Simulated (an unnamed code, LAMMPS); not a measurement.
# Glassy 70SiO2-16B2O3-7Na2O-7K2O (mol %) (146 atoms): where an added charge goes, part 2 of 4

Aim: add and remove one electron in glassy 70SiO2-16B2O3-7Na2O-7K2O (mol %) (146 atoms), with atoms held and relaxed, and read trapping energy and localisation.

unnamed code; Kohn-Sham DFT, LDA, PAW (set soft_2), plane waves.

The cell: 31 Si, 14 B, 6 Na, 6 K and 89 O. The quench rate of 20 K/ps far exceeds what a furnace or splat quench reaches. The network of bonds at the start is that of the classical potential that made the cell. The Brillouin zone is sampled at Γ only, in a cell whose shortest periodic width is 13 Å.

So far. Step 2 (Single point at the start): The r.m.s. force at the start is 1.1 eV/Å. Step 3 (Relaxation): The relaxation converged after 38 steps, 15.2 eV below its start, with a largest force component of 0.019 eV/Å.

### Step 4. Single point at the relaxed geometry

The electronic structure is read at the final geometry, in a run of its own.

File input.yaml:

```yaml
crystal:
  lattice:
    - [12.60884, 0.0, 0.0]
    - [0.0, 12.60884, 0.0]
    - [0.0, 0.0, 12.60884]
  atoms:
    - { symbol: Si, position: [0.59937, 0.08142, 0.86529] }
    - { symbol: Si, position: [0.3244, 0.03477, 0.9747] }
    - { symbol: Si, position: [0.59094, 0.65599, 0.76946] }
    - { symbol: Si, position: [0.23917, 0.12923, 0.48552] }
    - { symbol: Si, position: [0.60455, 0.41362, 0.80825] }
    - { symbol: Si, position: [0.86614, 0.53828, 0.18656] }
    [... 134 atom lines left out ...]
    - { symbol: O, position: [0.72252, 0.23082, 0.25698] }
    - { symbol: O, position: [0.40373, 0.07482, 0.06916] }
    - { symbol: O, position: [0.09958, 0.67819, 0.32671] }
    - { symbol: O, position: [0.97759, 0.84928, 0.83518] }
    - { symbol: O, position: [0.82617, 0.30996, 0.94846] }
    - { symbol: O, position: [0.92964, 0.7908, 0.17229] }
kpoints:
  mp_grid: { grid: [1, 1, 1] }
hamiltonian:
  xc: lda
scf:
  occupations: { method: gaussian, width: 0.05 }
output:
  forces: true
  stress: true
  populations: true
  dos:
    method: { smearing: { sigma: 0.15 } }
    de: 0.1
    projected: { site_lists: { B: [B], K: [K], Na: [Na], O: [O], Si: [Si] } }
  eigenvalues: true
  write_density: true
  write_potential: true
  volumetric_format: npy
  elf: true
```

Command:

```
> dft run input.yaml --threads 4 --pin off --max-ram 15872MiB --backend cpu --events-out ev --progress --plain --runs-dir out
```

Numbers of over 12 decimals in the logs are rounded to 6 here.

The program printed:

```text
[...]
Crystal: 146 atoms, lattice volume = 2004.589 Å³
Basis set: ecut = 420 eV, 39127 PW (Γ)
Bands: 550, of which v1, the nominal top of the filled ones, is band 404 counted from 1 (403 counted from 0)
Symmetry: 1 space group operations
[...]
k-points: 1
[...]
SCF iter   1: F=—  HF=-88314.855007 eV  |F-HF|=—  |Δ(HF+E_count)|=         —  Δρ=1.29e-2  dr2=2.96e0  ethr=1.77e-3  ⟨swp⟩=6.0  Hψ=2592  notcnv=0  defer=111
[...]
SCF iter  10: F=-88313.965681 eV  HF=-88313.965680 eV  |F-HF|=7.40e-8  |Δ(HF+E_count)|=   2.16e-7  Δρ=1.82e-6  dr2=8.90e-8  ethr=1.24e-11  ⟨swp⟩=21.0  Hψ=5077  notcnv=0
SCF 1 converged in 10 iterations: F = -88313.965681 eV  dr2 = 8.90e-8
[...]
SCF converged after 10 iterations
Free energy (F): -88313.965681 eV
[...]
Internal energy: -88313.965681 eV  (E = F + TS)
E sigma→0 (E₀):  -88313.965681 eV
Fermi energy:    4.870017 eV
[...]
--- Forces (eV/Å), atoms counted from 1 ---
  atom   1  Si     0.00544398    -0.00110193     0.01643865
  atom   2  Si     0.00317936    -0.00673062     0.00221838
  atom   3  Si     0.00399057    -0.00145944    -0.00091588
  atom   4  Si     0.00251379     0.00105933    -0.00054963
  atom   5  Si    -0.01121538     0.00743361     0.00320643
  atom   6  Si    -0.00298391     0.01120900     0.00060540
  atom   7  Si    -0.00762990     0.00261686    -0.00006373
  atom   8  Si     0.00947378    -0.00558978    -0.00363534
  atom   9  Si     0.00378759     0.00418386     0.00077537
  atom  10  Si     0.00451128     0.00817798     0.00483995
  atom  11  Si     0.00326585     0.00431654    -0.00217634
  atom  12  Si    -0.00884170     0.00919385    -0.00351919
  atom  13  Si    -0.00168638    -0.00586889     0.00153456
  atom  14  Si     0.00140218    -0.00514824     0.00015983
[...]
atom 145  O      0.00477714    -0.00549850     0.00241660
  atom 146  O      0.00601646    -0.00092629    -0.00248825
  max |Σ_I F_I| component: 1.32e-4 eV/Å
--- Stress (GPa, compression-positive) ---
       -2.541933       0.337416       0.576680
        0.337416      -3.062677       0.892697
        0.576680       0.892697      -3.941926
  P = ⅓ Tr σ = -3.1822 GPa (-31.822 kbar)
--- Band table (eV) ---
[...]
--- Löwdin populations: 146 sites ---
  site symbol       q [e]
     0     Si      2.2977
     1     Si      2.2718
     2     Si      2.3786
[...]
145      O      6.5612
  spilling = 0.011320 (of n_electrons = 808.000000)
```

Elapsed: 46 s, on 4 threads of Arm Neoverse V2, shared host; peak memory 2.9 GiB; 3 min of CPU time.

Numbers from this run:

```yaml
free_energy: -88313.9657 eV
free_energy_per_atom: -604.8902 eV/atom
scf_cycles: 10
pressure: -3.182 GPa
r_m_s_force_component: 0.00482 eV/Å
longest_force: 0.02167 eV/Å
fermi_energy: 4.87 eV
spacing_of_highest_filled_and_lowest_empty_level: 3.109 eV
spilling_of_the_projection: 0.01132
```

Löwdin charges by element and coordination (they lack the spilled electrons, 0.063 e an atom on average):

| element | coordination | atoms | mean charge (e) | spread | least | most |
| --- | --- | --- | --- | --- | --- | --- |
| B | all | 14 | 0.594 | 0.0295 | 0.543 | 0.628 |
| B | 3 | 10 | 0.611 | 0.0134 | 0.587 | 0.628 |
| B | 4 | 4 | 0.551 | 0.0077 | 0.543 | 0.564 |
| K | all | 6 | 0.879 | 0.0096 | 0.864 | 0.895 |
| K | 3 | 1 | 0.895 | 0 | 0.895 | 0.895 |
| K | 5 | 4 | 0.874 | 0.0055 | 0.864 | 0.878 |
| K | 7 | 1 | 0.886 | 0 | 0.886 | 0.886 |
| Na | all | 6 | 0.811 | 0.0092 | 0.798 | 0.824 |
| Na | 3 | 3 | 0.811 | 0.0092 | 0.798 | 0.819 |
| Na | 4 | 2 | 0.806 | 0.0049 | 0.801 | 0.811 |
| Na | 5 | 1 | 0.824 | 0 | 0.824 | 0.824 |
| O | all | 89 | -0.696 | 0.124 | -0.990 | -0.354 |
| O | 2 | 51 | -0.665 | 0.105 | -0.776 | -0.354 |
| O | 3 | 32 | -0.711 | 0.120 | -0.959 | -0.565 |
| O | 4 | 6 | -0.887 | 0.113 | -0.990 | -0.682 |
| Si | all | 31 | 1.70 | 0.0525 | 1.54 | 1.76 |

Density of states as counts of states in windows of 1 eV (from the Fermi level), total and the larger projections:

| from (eV) | to (eV) | total | O p | Si p | B p | K p |
| --- | --- | --- | --- | --- | --- | --- |
| -14 | -13 | 30.8 | 0.5 | 0.1 | 0.0 | 29.9 |
| -13 | -12 | 14.7 | 7.9 | 0.3 | 0.2 | 2.9 |
| -12 | -11 | 23.5 | 16.0 | 1.1 | 0.7 | 0.0 |
| -11 | -10 | 25.8 | 18.1 | 2.0 | 1.3 | 0.0 |
| -10 | -9 | 44.1 | 32.2 | 5.9 | 3.0 | 0.0 |
| -9 | -8 | 46.3 | 34.6 | 6.8 | 3.2 | 0.1 |
| -8 | -7 | 26.7 | 19.6 | 2.0 | 3.5 | 0.0 |
| -7 | -6 | 60.8 | 50.0 | 4.1 | 2.2 | 0.1 |
| -6 | -5 | 87.4 | 78.2 | 3.5 | 1.0 | 0.1 |
| -5 | -4 | 103.3 | 96.5 | 2.2 | 0.5 | 0.1 |
| -4 | -3 | 67.6 | 64.3 | 1.0 | 0.2 | 0.1 |
| -3 | -2 | 33.0 | 31.1 | 0.7 | 0.1 | 0.1 |
| -2 | -1 | 3.7 | 3.5 | 0.1 | 0.0 | 0.0 |
| -1 | 1 | 0.0 | 0.0 | 0.0 | 0.0 | 0.0 |
| 1 | 2 | 2.0 | 0.0 | 0.0 | 0.0 | 0.0 |
| 2 | 3 | 7.7 | 0.6 | 0.5 | 0.6 | 0.0 |
| 3 | 4 | 29.4 | 3.6 | 3.8 | 8.0 | 0.0 |
| 4 | 5 | 38.7 | 3.6 | 8.8 | 4.5 | 0.0 |

Between -26 and -14 eV lie 216 more states.

The levels nearest the highest filled one (over half full), pooled over k-points and spins:

| level less the highest filled one (eV) | occupation |
| --- | --- |
| -0.824 | 2 |
| -0.802 | 2 |
| -0.682 | 2 |
| -0.621 | 2 |
| -0.406 | 2 |
| 0 | 2 |
| 3.11 | 0 |
| 3.93 | 0 |
| 4.28 | 0 |
| 4.38 | 0 |
| 4.50 | 0 |
| 4.59 | 0 |

Electrostatic potential energy in the ac plane at fractional y = 0.229, with atoms of Si and B and Na and O within 0.2 Å of it. With pseudopotentials it is smooth inside the atoms' cores, unlike the true potential.

Values in eV, 13 rows by 16 columns, each cell a mean:
```
  9   9   9  10  10  10  10  10   9   8   3 -27 -29   2   8   9
  5   4   6   7   6   8   9   9   9   9   7   1   4   7   8  -1
  0  -7 -15   0  -3 -11  -3  -7   2   8   9   9   9   9   8  -5
  6   2 -10   3   3 -21 -15 -35 -11   7   6   6   8   9   9   9
  8   8   9   9   9   9   8 -16 -18   5 -22 -17   5   8   8   7
  6   9   9 -13 -18   8   5 -14 -12   4 -11  -8   6   4  -4 -14
  7   9   8  -4  -6   7   2 -23 -14   6   8   8   7   3  -9  -3
  9   9   9   8   8   9  -4 -22   6   9   9   9   9   3   3   7
 10   9   9   8   9   8   8   7   8   7   8   5   5   2   6   9
  8 -10 -10   8   4  -3   4   7   8   7   3 -34 -14  -4   1   7
-21 -23 -11   8   4  -3   4   8   9   9   8   1   5   6 -17 -11
-34 -14   7   9   8   8   9  10   9   9   3   7   7   8   7  -8
  3   6   8   9   9  10  10  10   9   6 -16 -19 -19   4   8   6
```
Columns run along a (12.6 Å; values clipped at the 3rd and 97th percentile), rows up along c (12.6 Å). Atoms in or near the plane, at fractional coordinates: Si at (0.74, 0.98), B at (0.47, 0.74), Na at (0.67, 0.62), O at (0.36, 0.75), O at (0.25, 0.55), O at (0.12, 0.22), O at (0.72, 0.26).

Valence density in the ac plane at fractional y = 0.229, with atoms of Si and B and Na and O within 0.2 Å of it. It is the smooth field of the valence electrons, not physical close to the nuclei.

Values in units of 1e0 e/Å³, 13 rows by 16 columns, each cell a mean:
```
0.0 0.0 0.0 0.0 0.1 0.0 0.0 0.0 0.0 0.1 0.3 0.4 0.3 0.3 0.1 0.1
0.3 0.1 0.1 0.1 0.1 0.1 0.0 0.0 0.0 0.0 0.3 0.6 0.2 0.1 0.2 0.9
0.5 0.5 1.8 0.6 0.3 1.8 1.0 0.3 0.3 0.1 0.1 0.1 0.0 0.0 0.2 1.3
0.1 0.4 1.6 0.5 0.4 3.1 1.9 0.6 0.5 0.1 0.0 0.0 0.0 0.0 0.0 0.1
0.1 0.0 0.1 0.1 0.2 0.1 0.2 2.2 2.5 0.2 5.5 3.8 0.1 0.1 0.1 0.2
0.4 0.0 0.1 2.3 2.8 0.2 0.1 1.1 1.2 0.2 2.6 1.8 0.1 0.1 0.5 1.7
0.1 0.0 0.1 1.1 1.3 0.1 0.3 0.7 0.3 0.1 0.0 0.0 0.0 0.1 0.3 0.4
0.0 0.0 0.1 0.2 0.1 0.1 1.2 2.6 0.3 0.1 0.0 0.0 0.1 0.6 0.5 0.1
0.0 0.1 0.2 0.3 0.1 0.0 0.2 0.4 0.1 0.0 0.1 0.5 0.3 0.3 0.2 0.0
0.2 2.0 1.9 0.1 0.1 0.5 0.1 0.0 0.0 0.0 0.5 4.7 1.8 0.3 0.5 0.2
0.4 2.4 2.2 0.1 0.1 0.4 0.1 0.0 0.0 0.1 0.1 0.7 0.3 0.3 2.1 1.2
0.3 0.3 0.1 0.0 0.0 0.0 0.0 0.1 0.0 0.2 0.7 0.2 0.1 0.1 0.2 0.4
0.3 0.1 0.0 0.0 0.0 0.0 0.1 0.1 0.1 0.4 2.0 0.8 0.2 0.2 0.1 0.1
```
Columns run along a (12.6 Å), rows up along c (12.6 Å). Atoms in or near the plane, at fractional coordinates: Si at (0.74, 0.98), B at (0.47, 0.74), Na at (0.67, 0.62), O at (0.36, 0.75), O at (0.25, 0.55), O at (0.12, 0.22), O at (0.72, 0.26).

The highest filled and lowest empty levels differ by 3.11 eV (at Γ alone); a local or semilocal functional tends to put such gaps too low. In a disordered cell it changes from sample to sample, and tail or defect levels can set it. Mean Löwdin charges: B +0.59, K +0.88, Na +0.81, O -0.70, Si +1.70 e (they miss 1.1 % of the electrons, so they add up to more than the cell's charge).

### Step 5. An extra electron, atoms held

The electron count changes by one with the atoms held: a vertical process, on a uniform background, with spin and a narrow Fermi–Dirac smearing. Its energy against the neutral cell hangs on the program's zero of potential.

File input.yaml:

```yaml
crystal:
  lattice:
    - [12.60884, 0.0, 0.0]
    - [0.0, 12.60884, 0.0]
    - [0.0, 0.0, 12.60884]
  atoms:
    [... the 146 atom lines of step 4 ...]
total_charge: -1
kpoints:
  mp_grid: { grid: [1, 1, 1] }
hamiltonian:
  xc: lda
scf:
  occupations: { method: fermi_dirac, width: 0.01 }
  lower_state_search: "off"
output:
  forces: true
  stress: true
  populations: true
  dos:
    method: { smearing: { sigma: 0.1 } }
    de: 0.1
    projected: { site_lists: { B: [B], K: [K], Na: [Na], O: [O], Si: [Si] } }
  eigenvalues: true
  write_density: true
  write_potential: true
  volumetric_format: npy
magnetization:
  spin_polarized: true
  initial_magnetization: 1
```

The program printed:

```text
[...]
Crystal: 146 atoms, lattice volume = 2004.589 Å³
Basis set: ecut = 420 eV, 39127 PW (Γ)
Bands: 551, of which v1, the nominal top of the filled ones, is band 405 counted from 1 (404 counted from 0)
Symmetry: 1 space group operations
[...]
k-points: 1
[...]
Starting moments: Σ|m| = 1 μB on 146 of 146 sites
[...]
SCF iter   1: F=—  HF=-88375.920753 eV  |F-HF|=—  |Δ(HF+E_count)|=         —  Δρ=4.84e-2 (↑4.79e-2 ↓4.84e-2)  dr2=1.93e2  dr2_m=1.38e-2  M=1.000 μB ∫|m|=1.015 μB  β_m=1.00  ethr=3.10e-3  ⟨swp⟩=7.0  Hψ=5250  notcnv=0  defer=236
[...]
spin=Collinear: Resta preconditioning applied to the charge; magnetization (m = ρ↑ − ρ↓) channel mixes plain (no charge-response kernel on spin).
SCF iter   2: F=—  HF=-88329.304207 eV  |F-HF|=—  |Δ(HF+E_count)|=         —  Δρ=2.51e-2 (↑2.51e-2 ↓2.51e-2)  dr2=5.81e1  dr2_m=7.50e-4  M=1.000 μB ∫|m|=1.023 μB  β_m=0.30  ethr=3.10e-3  ⟨swp⟩=3.0  Hψ=2067  notcnv=0  defer=284
[...]
SCF iter   8: F=—  HF=-88307.591906 eV  |F-HF|=—  |Δ(HF+E_count)|=   3.95e-3  Δρ=3.11e-4 (↑2.97e-4 ↓3.11e-4)  dr2=5.44e-3  dr2_m=2.27e-4  M=0.996 μB ∫|m|=1.019 μB  β_m=0.30  ethr=2.18e-6  ⟨swp⟩=2.5  Hψ=1873  notcnv=0  defer=276
[...]
spin-set hold released at iteration 8 (site moments contracting): the magnetisation degrees of freedom join the quasi-Newton model from the next iteration; the mixer history was flushed
SCF iter   9: F=—  HF=-88307.593411 eV  |F-HF|=—  |Δ(HF+E_count)|=   1.51e-3  Δρ=2.19e-4 (↑2.13e-4 ↓2.19e-4)  dr2=3.23e-3  dr2_m=1.19e-4  M=0.996 μB ∫|m|=1.020 μB  β_m=0.65  ethr=6.72e-7  ⟨swp⟩=2.0  Hψ=1111  notcnv=0  defer=276
[...]
SCF iter  16: F=-88307.597192 eV  HF=-88307.597192 eV  |F-HF|=6.58e-9  |Δ(HF+E_count)|=   6.31e-8  Δρ=5.25e-7 (↑5.19e-7 ↓5.25e-7)  dr2=2.12e-8  dr2_m=4.77e-11  M=0.998 μB ∫|m|=1.023 μB  ethr=1.09e-11  ⟨swp⟩=6.5  Hψ=5763  notcnv=0
SCF 1 converged in 16 iterations: F = -88307.597192 eV  dr2 = 2.12e-8
[...]
SCF converged after 16 iterations
Magnetization: 0.9979 μB (404.9990 up, 404.0010 down)
Absolute magnetization: 1.0246 μB (∫|ρ↑−ρ↓|, with the PAW one-centre terms)
[...]
Per-site moments (μB) at R_I (Å): [(0.000514063, 0.658274), (0.000367178, 0.660498), (0.000488993, 0.648435), (0.000146332, 0.660668), (0.000484467, 0.662178), [...]
Free energy (F): -88307.597192 eV
[...]
Internal energy: -88307.597029 eV  (E = F + TS)
E sigma→0 (E₀):  -88307.597111 eV
Entropy (-TS):   -0.000163 eV (-0.001 meV/atom)
Fermi energy:    6.423771 eV
[...]
--- Forces (eV/Å), atoms counted from 1 ---
  atom   1  Si    -0.02697714     0.00561028     0.05516381
  atom   2  Si     0.07575488    -0.03251446     0.05317047
  atom   3  Si    -0.08483874     0.00002328    -0.00061186
  atom   4  Si     0.09142197     0.08729699    -0.04036194
  atom   5  Si    -0.06519578     0.08457002     0.05078766
  atom   6  Si    -0.10044002     0.02453273     0.07975673
  atom   7  Si    -0.06022095    -0.06157782    -0.03451914
  atom   8  Si     0.03531474     0.06834992    -0.00831681
  atom   9  Si    -0.00346155     0.04275930    -0.00922423
  atom  10  Si    -0.06870788     0.04239802     0.06307107
  atom  11  Si    -0.00135379    -0.00636737    -0.03350448
  atom  12  Si    -0.14905084     0.20882801     0.24574325
  atom  13  Si     0.00270397    -0.08515530     0.07104620
  atom  14  Si     0.06000243    -0.04819938     0.03249321
[...]
atom 145  O      0.04455085    -0.00823106    -0.01545782
  atom 146  O      0.05589935     0.07170195    -0.03456745
  max |Σ_I F_I| component: 6.72e-5 eV/Å
--- Stress (GPa, compression-positive) ---
       -2.546057       0.311097       0.535748
        0.311097      -3.058794       0.858697
        0.535748       0.858697      -3.906699
  P = ⅓ Tr σ = -3.1705 GPa (-31.705 kbar)
--- Band table (eV) ---
[...]
--- Löwdin populations: 146 sites ---
  site symbol       q [e]    m [muB]
     0     Si      2.3023     0.0035
     1     Si      2.2758     0.0029
     2     Si      2.3808     0.0008
[...]
145      O      6.5626     0.0015
  spilling = 0.011388 (of n_electrons = 809.000000)
```

Run time: 1.9 min. Hardware: 4 threads; peak memory 5.1 GiB; 7.7 min of CPU time.

An extra electron, atoms held: the energy stands 6.37 eV above that of the reference, with a moment of 1.00 μB.

The levels nearest the highest filled one (over half full), pooled over k-points and spins:

| level less the highest filled one (eV) | occupation |
| --- | --- |
| -3.38 | 1 |
| -2.90 | 1 |
| -2.89 | 1 |
| 0 | 0.999 |
| 0.137 | 0.001 |
| 0.769 | 0 |
| 0.977 | 0 |
| 1.17 | 0 |

Spin density in the ac plane at fractional y = 0.229, with atoms of Si and B and Na and O within 0.2 Å of it.

Values in units of 1e-3 e/Å³, 13 rows by 16 columns, each cell a mean:
```
 0.2  0.2  0.2  0.2  0.2  0.2  0.2  0.3  0.4  0.3  0.2  0.2  0.1  0.1  0.2  0.2
 0.1  0.2  0.1  0.1  0.2  0.1  0.2  0.2  0.2  0.3  0.1  0.0  0.1  0.2  0.1  0.0
 0.1  0.1  0.2  0.1  0.1  0.2  0.0  0.1  0.1  0.2  0.2  0.2  0.3  0.3  0.1  0.1
 0.3  0.2  0.2  0.0  0.0  0.5  0.0  0.1  0.2  0.3  0.4  0.5  0.5  0.4  0.3  0.2
 0.3  0.3  0.1  0.1  0.0  0.1  0.1  0.2  0.8  0.1  0.2  0.3  0.5  0.3  0.2  0.1
 0.1  0.3  0.1  0.0  0.2  0.1  0.3  0.3  0.5  0.3  0.3  0.4  0.6  0.7  0.3  0.3
 0.3  0.3  0.2  0.0  0.1  0.2  0.2  0.2  0.5  0.5  0.5  0.6  0.7  1.0  1.2  0.5
 0.4  0.2  0.1  0.0  0.2  0.2  0.5  2.1  0.1  0.3  0.4  0.4  0.3  0.0  0.1  0.5
 0.2  0.1  0.1  0.1  0.4  0.7  0.5  0.4  0.5  0.5  0.3  0.2  0.1  0.2  0.2  0.2
 0.1 -0.1  0.1  0.2  0.7  0.9  1.4  1.3  1.0  0.6  0.1  2.2  0.4  0.4  0.2  0.1
 0.2  0.3  0.6  0.3  0.9  0.9  1.2  1.0  0.7  0.3  0.1  0.1  0.1  0.1  0.1  0.0
 0.2  0.3  0.3  0.5  0.7  0.7  0.4  0.3  0.3  0.1  0.0  0.1  0.3  0.2  0.1  0.2
 0.1  0.2  0.3  0.4  0.4  0.3  0.1  0.2  0.3  0.1  0.1  0.1  0.4  0.2  0.2  0.2
```
Columns run along a (12.6 Å), rows up along c (12.6 Å). Atoms in or near the plane, at fractional coordinates: Si at (0.74, 0.98), B at (0.47, 0.74), Na at (0.67, 0.62), O at (0.36, 0.75), O at (0.25, 0.55), O at (0.12, 0.22), O at (0.72, 0.26).

[end of part 2 of 4]

[Logs are printed without paths, hosts, clocks, repeated set-up lines and the standing remarks that a program may print on its own settings, such as how far it seeks lower states.]

[Hosts, paths, dates, database ids (printed as entryN), source tags and the programs' standing remarks are cut or masked in the printed files.]
